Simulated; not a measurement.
# From PBE to G0W0: Y2CF2/Y2CF2 (MXene multilayer), part 3 of 3

Aim: the quasiparticle gap of Y2CF2/Y2CF2 (MXene multilayer), starting from PBE.

PBE, then G0W0 on it, plane waves, PAW. Known limits of the many-body steps: not at the basis limit; coarse mesh for a sheet; no spin-orbit coupling.

So far. Step 3 (Bands along the symmetry lines): The gap is indirect, with the least direct gap 0.16 eV higher. Step 4 (One-shot GW): The gap on the mesh goes from 1.12 eV to 1.89 eV, a correction of +0.78 eV. Between the two edge states, bare exchange in place of the xc potential would open the gap by 6.46 eV, and correlation takes back 5.69 eV.

## (5) What spin-orbit coupling does to the gap

The many-body steps leave out spin-orbit coupling, so its effect is taken from a two-component run, with twice the bands.

This step: DFT, PBE with spin-orbit coupling, plane waves, PAW.

input.yaml reads:

```yaml
crystal:
  lattice:
    - [3.5911971115, 0.0, 0.0]
    - [-1.7955985558, 3.1100679286, 0.0]
    - [0.0, 0.0, 46.3]
  atoms:
    - { symbol: C, position: [0.0, 0.0, 0.4297657445] }
    - { symbol: "Y", position: [0.3333333333, 0.6666666667, 0.4591384985] }
    - { symbol: "Y", position: [0.6666666667, 0.3333333333, 0.4002769167] }
    - { symbol: F, position: [0.6666666667, 0.3333333333, 0.4834332773] }
    - { symbol: F, position: [0.3333333333, 0.6666666667, 0.375222731] }
    - { symbol: C, position: [0.0, 0.0, 0.5702342555] }
    - { symbol: "Y", position: [0.3333333333, 0.6666666667, 0.5997230833] }
    - { symbol: "Y", position: [0.6666666667, 0.3333333333, 0.5408615015] }
    - { symbol: F, position: [0.6666666667, 0.3333333333, 0.624777269] }
    - { symbol: F, position: [0.3333333333, 0.6666666667, 0.5165667227] }
  periodic: [true, true, false]
kpoints:
  mp_grid: { grid: [6, 6, 1] }
  band_path:
    path: [[0.0, 0.0, 0.0], [0.5, 0.0, 0.0], [0.3333333333, 0.3333333333, 0.0]]
    npoints: 1
hamiltonian:
  xc: pbe
scf:
  occupations: { method: fermi_dirac, width: 0.02 }
  n_extra_bands: 14
magnetization:
  noncollinear: true
  spin_orbit: true
output:
  eigenvalues: true
  forces: true
  stress: true
  write_density: true
  write_potential: true
  elf: true
  volumetric_format: npy
```

The run is started by

```bash
> dft run input.yaml --threads 4 --pin off --max-ram 17510MiB --backend cpu --events-out ev --progress --plain --runs-dir out
```

Numbers of over 12 decimals in the logs are rounded to 6 here.

What it wrote:

```text
[...]
non-collinear run that drives no moment, with spin-orbit: no starting moment large enough to seed its density (crystal.atoms[].spin), no starting occupations that ask for one, no magnetisation constraint and no magnetic field, so the semilocal B_xc is pinned to zero
Crystal: 10 atoms, lattice volume = 517.119 Å³
Basis set: ecut = 420 eV, 9935 PW (Γ), exchange–correlation on 50×50×640 points (8 copies of the dense FFT grid, shifted against one another)
Bands: 94, of which v1, the nominal top of the filled ones, is band 80 counted from 1 (79 counted from 0)
Symmetry: 12 space group operations + 12 with time reversal
[...]
k-points: 7 of 36
Projection manifold: j_resolved (fully-relativistic pseudo-atomic orbitals)
[...]
SCF iter   1: F=—  HF=-19156.523997 eV  |F-HF|=—  |Δ(HF+E_count)|=         —  Δρ=6.79e-2  dr2=4.25e1  dr2_m=0.00e0 (ungated)  ethr=3.10e-3  |M|=0.00e0 ∫|m|=0.00e0 μB  |m|>n=0.0e0 m-floor=0.0e0 τ_xc=0.0e0  β_m=0.30  ⟨swp⟩=12.1  Hψ=2291  notcnv=0  defer=6
[...]
spin=Noncollinear: Resta preconditioning applied to the charge; magnetization (m_x, m_y, m_z) channels mix plain (no charge-response kernel on spin).
SCF iter   2: F=—  HF=-19146.471085 eV  |F-HF|=—  |Δ(HF+E_count)|=    1.01e1  Δρ=1.89e-2  dr2=2.80e0  dr2_m=0.00e0 (ungated)  ethr=3.10e-3  |M|=0.00e0 ∫|m|=0.00e0 μB  |m|>n=0.0e0 m-floor=0.0e0 τ_xc=0.0e0  β_m=0.33  ⟨swp⟩=4.4  Hψ=820  notcnv=0  defer=58
[...]
site 8: m = (+0.0000, +0.0000, +0.0000) μB, |m| = 0.0000 μB  (R = 0.98 Å)
  site 9: m = (+0.0000, +0.0000, +0.0000) μB, |m| = 0.0000 μB  (R = 0.97 Å)
Free energy (F): -19145.907301 eV
[...]
Internal energy: -19145.907301 eV  (E = F + TS)
E sigma→0 (E₀):  -19145.907301 eV
Fermi energy:    -3.679399 eV
[...]
--- Forces (eV/Å), atoms counted from 1 ---
  atom   1  C      0.00000000     0.00000000    -0.01565741
  atom   2  Y     -0.00000000     0.00000000    -0.05152687
  atom   3  Y      0.00000000    -0.00000000    -0.07012978
  atom   4  F      0.00000000     0.00000000     0.00175863
  atom   5  F      0.00000000    -0.00000000    -0.02850379
  atom   6  C      0.00000000     0.00000000     0.01565741
  atom   7  Y     -0.00000000     0.00000000     0.07012978
  atom   8  Y      0.00000000    -0.00000000     0.05152687
  atom   9  F     -0.00000000     0.00000000     0.02850379
  atom  10  F     -0.00000000    -0.00000000    -0.00175863
  max |Σ_I F_I| component: 2.60e-18 eV/Å
--- 2D stress c σ (N/m, compression-positive) ---
        2.853819       0.000000       0.000000
        0.000000       2.853819       0.000000
        0.000000       0.000000       0.000000
  P = ½ c Tr σ = 2.8538 N/m
--- Band table (eV; the first three rows and the last of 7) ---
  k-point 0: bands = [... 76 lower, -4.2389, -4.2389, -4.2383, -4.2383, -1.4119 (-1.4119°), -1.4119 (-1.4119°), -1.3894 (-1.3895°), -1.3894 (-1.3895°), ... 10 higher]
  k-point 1: bands = [... 76 lower, -4.3435, -4.3435, -4.3093, -4.3093, -1.8695, -1.8695, -1.7766, -1.7766, ... 10 higher]
  k-point 2: bands = [... 76 lower, -4.4150, -4.4150, -4.3907, -4.3907, -2.7746, -2.7746, -2.6126, -2.6126, ... 10 higher]
  k-point 6: bands = [... 76 lower, -4.8242, -4.8242, -4.7962, -4.7962, -1.4011, -1.4011, -1.1829, -1.1829, ... 10 higher]
  ° read free of the cell's end (the report's vacuum.weakly_bound_levels)
[key lines of the parts left out:]
SCF converged after 12 iterations
Magnetization: |M| = 0.0000 μB,  M = (+0.0000, +0.0000, +0.0000) μB
```

Wall time 56 s (4 threads of Arm Neoverse V1, shared host); peak memory 3.2 GiB.

Numbers from this step:

* gap: 1.114 eV
* valence top at: Γ
* conduction bottom at: M
* least direct gap: 1.275 eV
* cell height: 46.30 Å
* thickness between outer atoms: 11.55 Å
* ionisation potential (top face): 4.238 eV
* electron affinity (top face): 3.124 eV

The gap is that of PBE.

With spin-orbit coupling the PBE gap goes from 1.118 eV to 1.114 eV, a change of −0.003 eV, read at the same corners and edge points and on the mesh. Added to the G0W0 gap, 1.895 eV, it gives 1.891 eV.

## (6) Results

| Item | Value |
| --- | --- |
| PBE gap | 1.12 eV, indirect |
| G0W0 gap on the mesh | 1.89 eV, from k = Γ to k = (0.000, -0.500, 0.000) |
| with the spin-orbit change | 1.89 eV |
| GW settings | 6×6×1 mesh, 415 empty bands, screening to 50 eV |
| known limits | not at the basis limit; coarse mesh for a sheet |

The correction moves the gap on the mesh from 1.12 eV to 1.89 eV (+0.78 eV): the valence edge shifts by −0.06 eV and the conduction edge by +0.72 eV on the run's own scale; in a sheet such absolute shifts are far from their band limit. Z is 0.71 and 0.74 at the edges, as usual for well-defined quasiparticles. The GW step took 4.5 min, about 25 times the 11 s of the PBE step. The run is at finite bands, cutoff and mesh; with a second rung (213 bands and 28 eV gave 1.80 eV, 455 bands and 50 eV 1.89 eV), a line in one over the bands estimates the limit at 1.97 eV on this mesh. Here neighbouring layers have come within bonding distance, so this is no stack of separate sheets. The mesh in the plane is coarse for a sheet; gap and any exciton binding can still move on denser ones.

[Paths, hosts, dates, memory and timing lines, banners, echoed tables and standing remarks are left out of the program output.]

[Logs are printed without paths, hosts, clocks, repeated set-up lines and the standing remarks that a program may print on its own settings, such as how far it seeks lower states.]

[Runs of the session that timed out or met a known fault of the program may be left out.]

[Cells called generated may have been cut or substituted from an entry of the Crystallography Open Database or the Materials Project.]

[Hosts, paths, dates, database ids (printed as entryN), source tags and the programs' standing remarks are cut or masked in the printed files.]
